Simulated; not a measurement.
# What other settings do to the phonons of AgF (model cell, started as NiAs type)

Wanted: the effect of changed and faulty phonon settings on AgF (model cell, started as NiAs type).

Method: DFT PBEsol, scalar-relativistic, plane waves, PAW.

The structure was built from a prototype and need not be the compound's stable phase.

## (1) Starting point

The structure is hexagonal, space group P6_3/mmc (No. 194). The conventional cell has a = 3.038 Å, b = 3.038 Å, c = 6.862 Å, α = 90.00°, β = 90.00°, γ = 120.00°. Nearest to Ag lie 6 F at 2.45 Å. Nearest to F lie 6 Ag at 2.45 Å. Farther neighbours and most contacts between anions are not listed.

## (2) Modes at Γ

The cell comes from relaxations at this level that are not shown. The zone centre comes first: it holds the modes that light can see, as far as symmetry allows. No field response is asked, since the mesh shows no gap.

Input file input.yaml:

```yaml
crystal:
  lattice:
    - [3.0380659028, 2.5779e-06, 0.0]
    - [-1.5190351839, 2.6310409612, 0.0]
    - [0.0, 0.0, 6.8619586866]
  atoms:
    - { symbol: Ag, position: [0.0, 0.0, 0.0] }
    - { symbol: Ag, position: [0.0, 0.0, 0.5] }
    - { symbol: F, position: [0.3333333333, 0.6666666667, 0.25] }
    - { symbol: F, position: [0.6666666667, 0.3333333333, 0.75] }
kpoints:
  mp_grid: { grid: [15, 15, 6] }
hamiltonian:
  xc: pbesol
scf:
  occupations: { method: methfessel_paxton, width: 0.2 }
output:
  eigenvalues: true
phonons:
  method: dfpt
```

Started as:

```console
$ dft run input.yaml --threads 4 --pin off --max-ram 7168MiB --backend cpu --events-out ev --progress --plain --runs-dir out
```

Numbers of over 12 decimals in the logs are rounded to 6 here.

Output:

```text
Engine: dft, x86_64-unknown-linux-gnu
Pseudopotentials: kind: paw
Pseudopotential: Ag, paw, valence charge 19, recommended cutoff 420 eV (normal), Ag.paw
Pseudopotential: F, paw, valence charge 7, recommended cutoff 420 eV (normal), F.paw
Functional definition: PBEsol
  exchange = pbesol_x
  correlation = pbesol_c
Crystal: 4 atoms, lattice volume = 54.850 Å³
Basis set: ecut = 420 eV, 1079 PW (Γ), exchange–correlation on 48×48×96 points (8 copies of the dense FFT grid, shifted against one another)
Bands: 32, of which v1, the nominal top of the filled ones, is band 26 counted from 1 (25 counted from 0)
Symmetry: 24 space group operations
k-points: 368 of 1350 (irreducible under 2 space group operations, time reversal used)
Non-local potential: Ag, projectors of the file, l = 0: 3, l = 1: 2, l = 2: 2, l = 3: 1
Non-local potential: F, projectors of the file, l = 0: 2, l = 1: 2, l = 2: 1
PAW form: soft (Blöchl's): semilocal exchange-correlation on the pseudo side does not see the compensation charge
PAW frozen core: Ag, regenerated for the run's functional, and the local potential with it (the file was generated under x = pbe(κ = 0.804, μ = 0.219515), c = pbe(β = 0.066725))
PAW frozen core: F, regenerated for the run's functional, and the local potential with it (the file was generated under x = pbe(κ = 0.804, μ = 0.219515), c = pbe(β = 0.066725))
PAW one-centre angular grid: Ag, 590 points (default); XC on 64 Gauss nodes
PAW one-centre angular grid: F, 110 points (default); XC on 64 Gauss nodes
Initial density: superposition of atomic densities (neutral atoms: chi_scale 0, normalization atom), corrected by the library's trained network
Initial wavefunctions: pseudopotential atomic-orbital guess
Functional: x = pbesol(κ = 0.804, μ = 0.123457), c = pbesol(β = 0.046)
SCF iter   1: F=—  HF=-16643.177061 eV  |F-HF|=—  |Δ(HF+E_count)|=         —  Δρ=1.76e-2  dr2=1.19e-1  ethr=1.77e-3  ⟨swp⟩=4.7  Hψ=39663  notcnv=0
preconditioner: auto → LDOS  [metal: Δε(μ)=0.059 eV  Ē_g=13.144 eV  σ=0.200 eV  W_gap=0.25  n_scr=22 (ndim 8)  ℏωp=30.1 eV  f_vac=0.034  D(μ)=1.24/eV (n_scr^D=4)  β→1.0]
SCF iter   2: F=—  HF=-16643.212151 eV  |F-HF|=—  |Δ(HF+E_count)|=   3.51e-2  S|Δr|=    0.00e0  Δρ=2.42e-2  dr2=2.12e-1  ethr=2.29e-4  ⟨swp⟩=2.0  Hψ=25192  notcnv=0  defer=566
SCF iter   3: F=—  HF=-16643.152156 eV  |F-HF|=—  |Δ(HF+E_count)|=   6.00e-2  S|Δr|=    0.00e0  Δρ=7.62e-3  dr2=2.05e-2  ethr=2.29e-4  ⟨swp⟩=2.2  Hψ=17140  notcnv=0  defer=566
SCF iter   4: F=—  HF=-16643.145713 eV  |F-HF|=—  |Δ(HF+E_count)|=   6.44e-3  S|Δr|=    0.00e0  Δρ=5.95e-4  dr2=1.80e-4  ethr=3.95e-5  ⟨swp⟩=2.0  Hψ=17082  notcnv=0  defer=566
SCF iter   5: F=—  HF=-16643.145679 eV  |F-HF|=—  |Δ(HF+E_count)|=   3.48e-5  S|Δr|=    0.00e0  Δρ=7.19e-5  dr2=1.10e-6  ethr=3.46e-7  ⟨swp⟩=2.2  Hψ=18003  notcnv=0  defer=566
SCF iter   6: F=—  HF=-16643.145669 eV  |F-HF|=—  |Δ(HF+E_count)|=   9.49e-6  S|Δr|=    0.00e0  Δρ=6.76e-6  dr2=1.78e-8  ethr=2.11e-9  ⟨swp⟩=2.0  Hψ=18302  notcnv=0  defer=524
SCF iter   7: F=—  HF=-16643.145669 eV  |F-HF|=—  |Δ(HF+E_count)|=  1.27e-10  S|Δr|=    0.00e0  Δρ=7.60e-7  dr2=2.08e-10  ethr=3.42e-11  ⟨swp⟩=2.2  Hψ=15987  notcnv=0  defer=518
SCF iter   8: F=-16643.145669 eV  HF=-16643.145669 eV  |F-HF|=0.00e0  |Δ(HF+E_count)|=  7.28e-12  S|Δr|=    0.00e0  Δρ=7.76e-8  dr2=1.01e-12  ethr=1.00e-12  ⟨swp⟩=9.2  Hψ=55543  notcnv=0
SCF 1 converged in 8 iterations: F = -16643.145669 eV  dr2 = 1.01e-12
  greatest PAW one-centre occupation: 1.001 electrons in one spin orbital (limit 2), on the Ag atom at site 1 (counted from 0), in its partial waves of l = 0
DFPT response loops at Γ: preconditioner auto → Kerker (q_TF=auto, 2.704 Å⁻¹) (partly filled bands, converged f_vac=0.031); β = 1.00, the filter's whole step (`scf.mixing.beta` (0.50) is not read by the response loops under this deck's `scf.mixing.preconditioner`; to damp them name `kerker` or `kerker_dos`, under which they read `scf.mixing.beta`, and type it under 1.00, their step now; both keys bind the ground state too); Broyden in place of MSR1
SCF converged after 8 iterations
Stability not checked: this state was not tested for a lower state beside it, because cold or Methfessel-Paxton smearing, or corrected tetrahedra, fill the levels in a way that the test cannot read (fill_not_monotonic; see scf.lower_state_search)
Free energy (F): -16643.145669 eV
Harris-Foulkes:  -16643.145669 eV  (|F-HF|=0.00e0)
Internal energy: -16643.152227 eV  (E = F + TS)
E sigma→0 (E₀):  -16643.147308 eV
Entropy (-TS):   0.006557 eV (1.639 meV/atom)
Fermi energy:    10.301415 eV
--- Per-component energies (eV) ---
  E_band       = -625.256868
  E_kinetic    = 1465.817424
  E_local      = -5894.791751  (includes V_loc(G=0)·N_el)
  E_nonlocal   = 321.254040
  E_hartree    = 2555.269447
  E_xc         = -519.751237
  E_vxc        = -665.066560  (∫ρ·V_xc dr)
  E_paw        = -8062.253916  (= ΣΔE_a)
  E_vpaw       = -963.013296  (= ΣTr[D̂ρ^β])
  E_aug_tail   = 0.004373  (compensation charges beyond the density's cutoff)
  E_ewald      = -6509.430968
  E_core_change = 0.730363  (= ΣΔE_core)
  E_smearing   = 0.006557  (= −TS)
  E_closure    = 0.000000  (closes the sum)
  Σ components = -16643.145669   (vs F -16643.145669, Δ=0.00e0)
--- Band table (eV; the first three rows and the last of 368) ---
  k-point 0: bands = [... 22 lower, 9.0142, 9.0142, 9.7516, 9.7525, 9.7525, 14.2040, 15.7915, 22.9835, ... 2 higher]
  k-point 1: bands = [... 22 lower, 9.0560, 9.0560, 9.7046, 9.7046, 9.9817, 13.5348, 16.5340, 22.1055, ... 2 higher]
  k-point 2: bands = [... 22 lower, 9.1862, 9.1862, 9.5700, 9.5700, 10.6024, 12.4864, 17.8052, 20.6660, ... 2 higher]
  k-point 367: bands = [... 22 lower, 9.3964, 9.4974, 9.5789, 10.0815, 14.3586, 15.4186, 19.9223, 20.3645, ... 2 higher]
--- Phonons (Γ-DFPT): 4 representative perturbations + reference, on 368 of 1350 k-points (Σ response iterations 14) ---
  k mesh reduced under 2 symmetry operations, with k and −k counted as one. Each operation leaves every solved perturbation unchanged. A smaller set is not used because it would not reduce the number of displacements times k-points to solve
  ASR residual: 6.095e-5 → 0.000e0 eV/Å²; symmetrization residual: 1.323e-4 eV/Å²
  ASR residual per site (eV/Å²): 1.99e-5 1.99e-5 6.10e-5 6.10e-5
  Γ frequencies (cm⁻¹): -26.41 -26.41 0.00 0.00 0.00 40.58 40.58 116.10 116.10 164.11 258.48 314.38
  non-analytic LO–TO correction: not included (Born effective charges unavailable; polar crystals: no LO–TO splitting at Γ)
```

The job ended after 50 s (4 threads of Intel Xeon 6975P-C (Granite Rapids), shared host; peak memory 1.9 GiB; 3 min of CPU time).

This step gave:

```yaml
volume_per_atom: 13.71 Å³
gap_on_the_k_mesh: 0 eV
sum_rule_residual_before_enforcement: 6.10e-5 eV/Å²
point_group: 6/mmm
highest_optical_mode_at_the_zone_centre_no_lo_to_term: 314.4 cm⁻¹
lowest_optical_zone_centre_mode: -26.41 cm⁻¹
```

Patterns of degenerate modes are one choice out of their space. The modes at Γ (shares of kinetic energy by element, %) (negative means imaginary):

| mode | frequency (cm⁻¹) | symmetry | Ag % | F % |
| --- | --- | --- | --- | --- |
| 1 | -26.4 | E2g | 0 | 100 |
| 2 | -26.4 | E2g | 0 | 100 |
| 3 | 0.0 | acoustic | 85 | 15 |
| 4 | 0.0 | acoustic | 85 | 15 |
| 5 | 0.0 | acoustic | 85 | 15 |
| 6 | 40.6 | E2u | 100 | 0 |
| 7 | 40.6 | E2u | 100 | 0 |
| 8 | 116.1 | E1u | 15 | 85 |
| 9 | 116.1 | E1u | 15 | 85 |
| 10 | 164.1 | B2u | 100 | 0 |
| 11 | 258.5 | A2u | 15 | 85 |
| 12 | 314.4 | B1g | 0 | 100 |

Displacements in mode 1 (-26.4 cm⁻¹), the largest set to 1:
```
Ag1  0.00  0.00  0.00
Ag2  0.00  0.00  0.00
F3  -1.00 -0.21  0.00
F4   1.00  0.21  0.00
```

Displacements in mode 12 (314.4 cm⁻¹), the largest set to 1:
```
Ag1  0.00  0.00  0.00
Ag2  0.00  0.00  0.00
F3   0.00  0.00  1.00
F4   0.00  0.00 -1.00
```

Before it was imposed, the acoustic sum rule was missed by 6.1e-5 eV/Å². Small misses are needed for a sound result but don't prove that mesh and cutoff are converged. The lowest optical mode is imaginary, 26.4i cm⁻¹, so the energy falls along it.

## (3) Response at finite wavevector

Stability and thermal properties need the whole zone. Linear response on a 3×3×2 q mesh gives force constants as far as a supercell of that size would.

Edit input.yaml of step 2 so:

```diff
@@ -20 +20,9 @@
   method: dfpt
+  qmesh: [3, 3, 2]
+  temperatures: { t_max: 1000, t_step: 50 }
+  qpath:
+    path:
+      - [[0.0, 0.0, 0.0], [0.5, 0.0, 0.0], [0.33333333, 0.33333333, 0.0], [0.0, 0.0, 0.0], [0.0, 0.0, 0.5], [0.5, 0.0, 0.5], [0.33333333, 0.33333333, 0.5], [0.0, 0.0, 0.5]]
+      - [[0.5, 0.0, 0.5], [0.5, 0.0, 0.0]]
+      - [[0.33333333, 0.33333333, 0.5], [0.33333333, 0.33333333, 0.0]]
+    npoints: 10
```

Output:

```text
Warning: phonons: the dynamical matrix that this run interpolates holds no multipole term above the dipole-dipole one, and a site of this crystal is no centre of inversion, so its interpolated transverse optical and acoustic branches and sound speeds can stay off near Gamma, and the density of states and the thermodynamics with them. What a run solves at a wave vector of phonons.qpoints, Gamma apart, where the deck admits one, is free of this, and under fd what a larger phonons.supercell samples
[...]
Crystal: 4 atoms, lattice volume = 54.850 Å³
Basis set: ecut = 420 eV, 1079 PW (Γ), exchange–correlation on 48×48×96 points (8 copies of the dense FFT grid, shifted against one another)
Bands: 32, of which v1, the nominal top of the filled ones, is band 26 counted from 1 (25 counted from 0)
Symmetry: 24 space group operations
k-points: 108 of 1350
[...]
SCF iter   1: F=—  HF=-16643.177056 eV  |F-HF|=—  |Δ(HF+E_count)|=         —  Δρ=1.76e-2  dr2=1.19e-1  ethr=1.77e-3  ⟨swp⟩=4.7  Hψ=11685  notcnv=0
[...]
SCF iter   8: F=-16643.145669 eV  HF=-16643.145669 eV  |F-HF|=3.64e-12  |Δ(HF+E_count)|=  3.64e-12  S|Δr|=    0.00e0  Δρ=7.69e-8  dr2=9.85e-13  ethr=1.00e-12  ⟨swp⟩=9.2  Hψ=16382  notcnv=0
SCF 1 converged in 8 iterations: F = -16643.145669 eV  dr2 = 9.85e-13
[...]
iter 1 solved again at ethr=6.20e-9 eV; its pass at ethr=3.10e-3 eV (dr2=3.23e-6 eV) is discarded
SCF iter   1: F=—  HF=-16643.145669 eV  |F-HF|=—  |Δ(HF+E_count)|=         —  Δρ=1.97e-7  dr2=1.19e-11  ethr=6.20e-9  ⟨swp⟩=3.7  Hψ=21308  notcnv=0
eigensolver tolerance schedule: the retry pair's looser diagonalisation over-reported the residual by 270894.67 of it (diagonalisation noise at 1.18 of the residual, at the tolerance the schedule requests for it); recorded, not acted on — ethr = c·dr2/N_el stays at c = 1.0e-1
[...]
SCF iter   2: F=—  HF=-16643.145669 eV  |F-HF|=—  |Δ(HF+E_count)|=   1.03e-9  S|Δr|=    0.00e0  Δρ=3.94e-7  dr2=5.42e-11  ethr=1.00e-12  ⟨swp⟩=2.3  Hψ=6320  notcnv=0
SCF iter   3: F=-16643.145669 eV  HF=-16643.145669 eV  |F-HF|=7.28e-12  |Δ(HF+E_count)|=  2.18e-11  S|Δr|=    0.00e0  Δρ=1.11e-7  dr2=3.93e-12  ethr=1.00e-12  ⟨swp⟩=2.9  Hψ=10093  notcnv=0
SCF 2 converged in 3 iterations: F = -16643.145669 eV  dr2 = 3.93e-12
phonons: the bands overlap, so this run is a metal and interpolates without the dipole-dipole term. If the crystal is really an insulator or semiconductor, its LO-TO splitting is missing
NSCF: frozen V_eff on 108 k-points
[...]
DFPT response loops at q = (0, 0, 0) (fractional): preconditioner auto → Kerker (q_TF=auto, 2.704 Å⁻¹) (partly filled bands, converged f_vac=0.031); β = 1.00, the filter's whole step (`scf.mixing.beta` (0.50) is not read by the response loops under this deck's `scf.mixing.preconditioner`; to damp them name `kerker` or `kerker_dos`, under which they read `scf.mixing.beta`, and type it under 1.00, their step now; both keys bind the ground state too); Broyden in place of MSR1
[...]
SCF converged after 8 iterations
[...]
Free energy (F): -16643.145669 eV
[...]
Internal energy: -16643.152227 eV  (E = F + TS)
E sigma→0 (E₀):  -16643.147308 eV
Entropy (-TS):   0.006557 eV (1.639 meV/atom)
Fermi energy:    10.301415 eV
[...]
--- Band table (eV; the first three rows and the last of 108) ---
  k-point 0: bands = [... 22 lower, 9.0142, 9.0142, 9.7516, 9.7525, 9.7525, 14.2040, 15.7915, 22.9835, ... 2 higher]
  k-point 1: bands = [... 22 lower, 9.0560, 9.0560, 9.7046, 9.7046, 9.9817, 13.5348, 16.5340, 22.1055, ... 2 higher]
  k-point 2: bands = [... 22 lower, 9.1862, 9.1862, 9.5700, 9.5700, 10.6024, 12.4864, 17.8052, 20.6660, ... 2 higher]
  k-point 107: bands = [... 22 lower, 9.1893, 9.1893, 10.2581, 10.2581, 17.9408, 17.9408, 18.1088, 18.1088, ... 2 higher]
--- Phonons (Γ-DFPT): 4 representative perturbations + reference (Σ response iterations 14) ---
  ASR residual: 5.151e-5 → 0.000e0 eV/Å²; symmetrization residual: 2.884e-6 eV/Å²
  ASR residual per site (eV/Å²): 2.44e-5 2.44e-5 5.15e-5 5.15e-5
[...]
--- Phonons (arbitrary-q DFPT): 6 irreducible q on the 3×3×2 mesh ---
  q = [0.0000, 0.0000, 0.0000] (star 1, of the zone-centre solve; hermiticity 7.87e-7, symmetrization 1.32e-7): -26.44 -26.44 -0.00 0.00 0.00 40.58 40.58 116.09 116.09 164.11 258.48 314.38
  q = [0.0000, 0.0000, -0.5000] (star 1, 4 solved perturbations in 1382 linear systems a pass and spin channel, the states on 676 of 1350 k-point pairs; hermiticity 6.06e-7, symmetrization 1.14e-7): -21.53 -21.53 -21.53 -21.53 82.31 82.31 82.31 82.31 111.13 111.13 296.54 296.54
[...]
sum rule: each row above includes the acoustic sum rule's correction from the zone centre's row sums; it moved no ω² by more than (0.86 cm⁻¹)²
  mesh force constants: q→R imaginary residual 1.17e-16; ASR residual 5.151e-5 → 0.000e0 eV/Å²; symmetrization residual 2.665e-15 eV/Å²
  interpolated dispersion: 93 rows × 12 modes
  density of states and harmonic sums: on the 24×24×10 q-mesh, interpolated from the force constants of a 3×3×2 supercell (no non-analytic term)
  largest difference from the sums on the solved wave vectors: F 1.19e-1 eV, S 1.51e-4 and C_V 3.23e-5 eV/K
  zero-point energy: 0.090728 eV/cell   skipped modes (ω ≤ 0): 371, of them read as no rigid motion or as one in doubt: 368 (9.047e-1 modes/cell left out, lowest -37.30 cm⁻¹)   left out of the sums: 7.54e-2 of the cell's modes: C_V's classical limit lies that fraction below 3 k_B per atom; for a crystal, a wire or a layer, F and S can be off by more, and a phonons.interpolated_qmesh denser along its periods is the remedy for the sampling
```

Wall time 9.5 min (4 threads); peak memory 4.7 GiB.

This step gave:

```yaml
sum_rule_residual_before_enforcement: 5.15e-5 eV/Å²
lowest_frequency_on_the_path: -37.28 cm⁻¹
highest_frequency_on_the_path_or_at_a_solved_wavevector: 314.4 cm⁻¹
lowest_optical_zone_centre_mode: -26.44 cm⁻¹
lowest_mode_on_the_q_mesh_acoustic_modes_at_gamma_apart: -35.71 cm⁻¹
```

Frequencies (cm⁻¹) solved at each irreducible wavevector; negative means imaginary. Frequencies by wavevector, by row:

| q in reciprocal lattice units | star | mode 1 | mode 2 | mode 3 | mode 4 | mode 10 | mode 11 | mode 12 |
| --- | --- | --- | --- | --- | --- | --- | --- | --- |
| 0 0 0 | 1 | -26.4 | -26.4 | 0 | 0 | 164.1 | 258.5 | 314.4 |
| 0 0 -0.5 | 1 | -21.5 | -21.5 | -21.5 | -21.5 | 111.1 | 296.5 | 296.5 |
| 0 0.3333 0 | 6 | -20.2 | 36.2 | 50.4 | 59.7 | 216 | 222 | 261.2 |
| 0 0.3333 -0.5 | 6 | 36.4 | 36.4 | 42.6 | 42.6 | 211.3 | 239.3 | 239.3 |
| 0.3333 0.3333 0 | 2 | -35.7 | -35.7 | 74.6 | 80.7 | 202.1 | 218.3 | 225.6 |
| 0.3333 0.3333 -0.5 | 2 | -35.6 | -35.6 | 76.6 | 76.6 | 220 | 229.5 | 229.5 |

Symmetry leaves 6 wavevectors to solve. The lowest mode among them, the acoustic zeros apart, lies at q = (0.333, 0.333, 0) and is imaginary, 35.7i cm⁻¹, so the energy falls along it.

(Part 1 of 2 ends here.)

[Logs are printed without paths, hosts, clocks, repeated set-up lines and the standing remarks that a program may print on its own settings, such as how far it seeks lower states.]

[Hosts, paths, dates, database ids (printed as entryN), source tags and the programs' standing remarks are cut or masked in the printed files.]
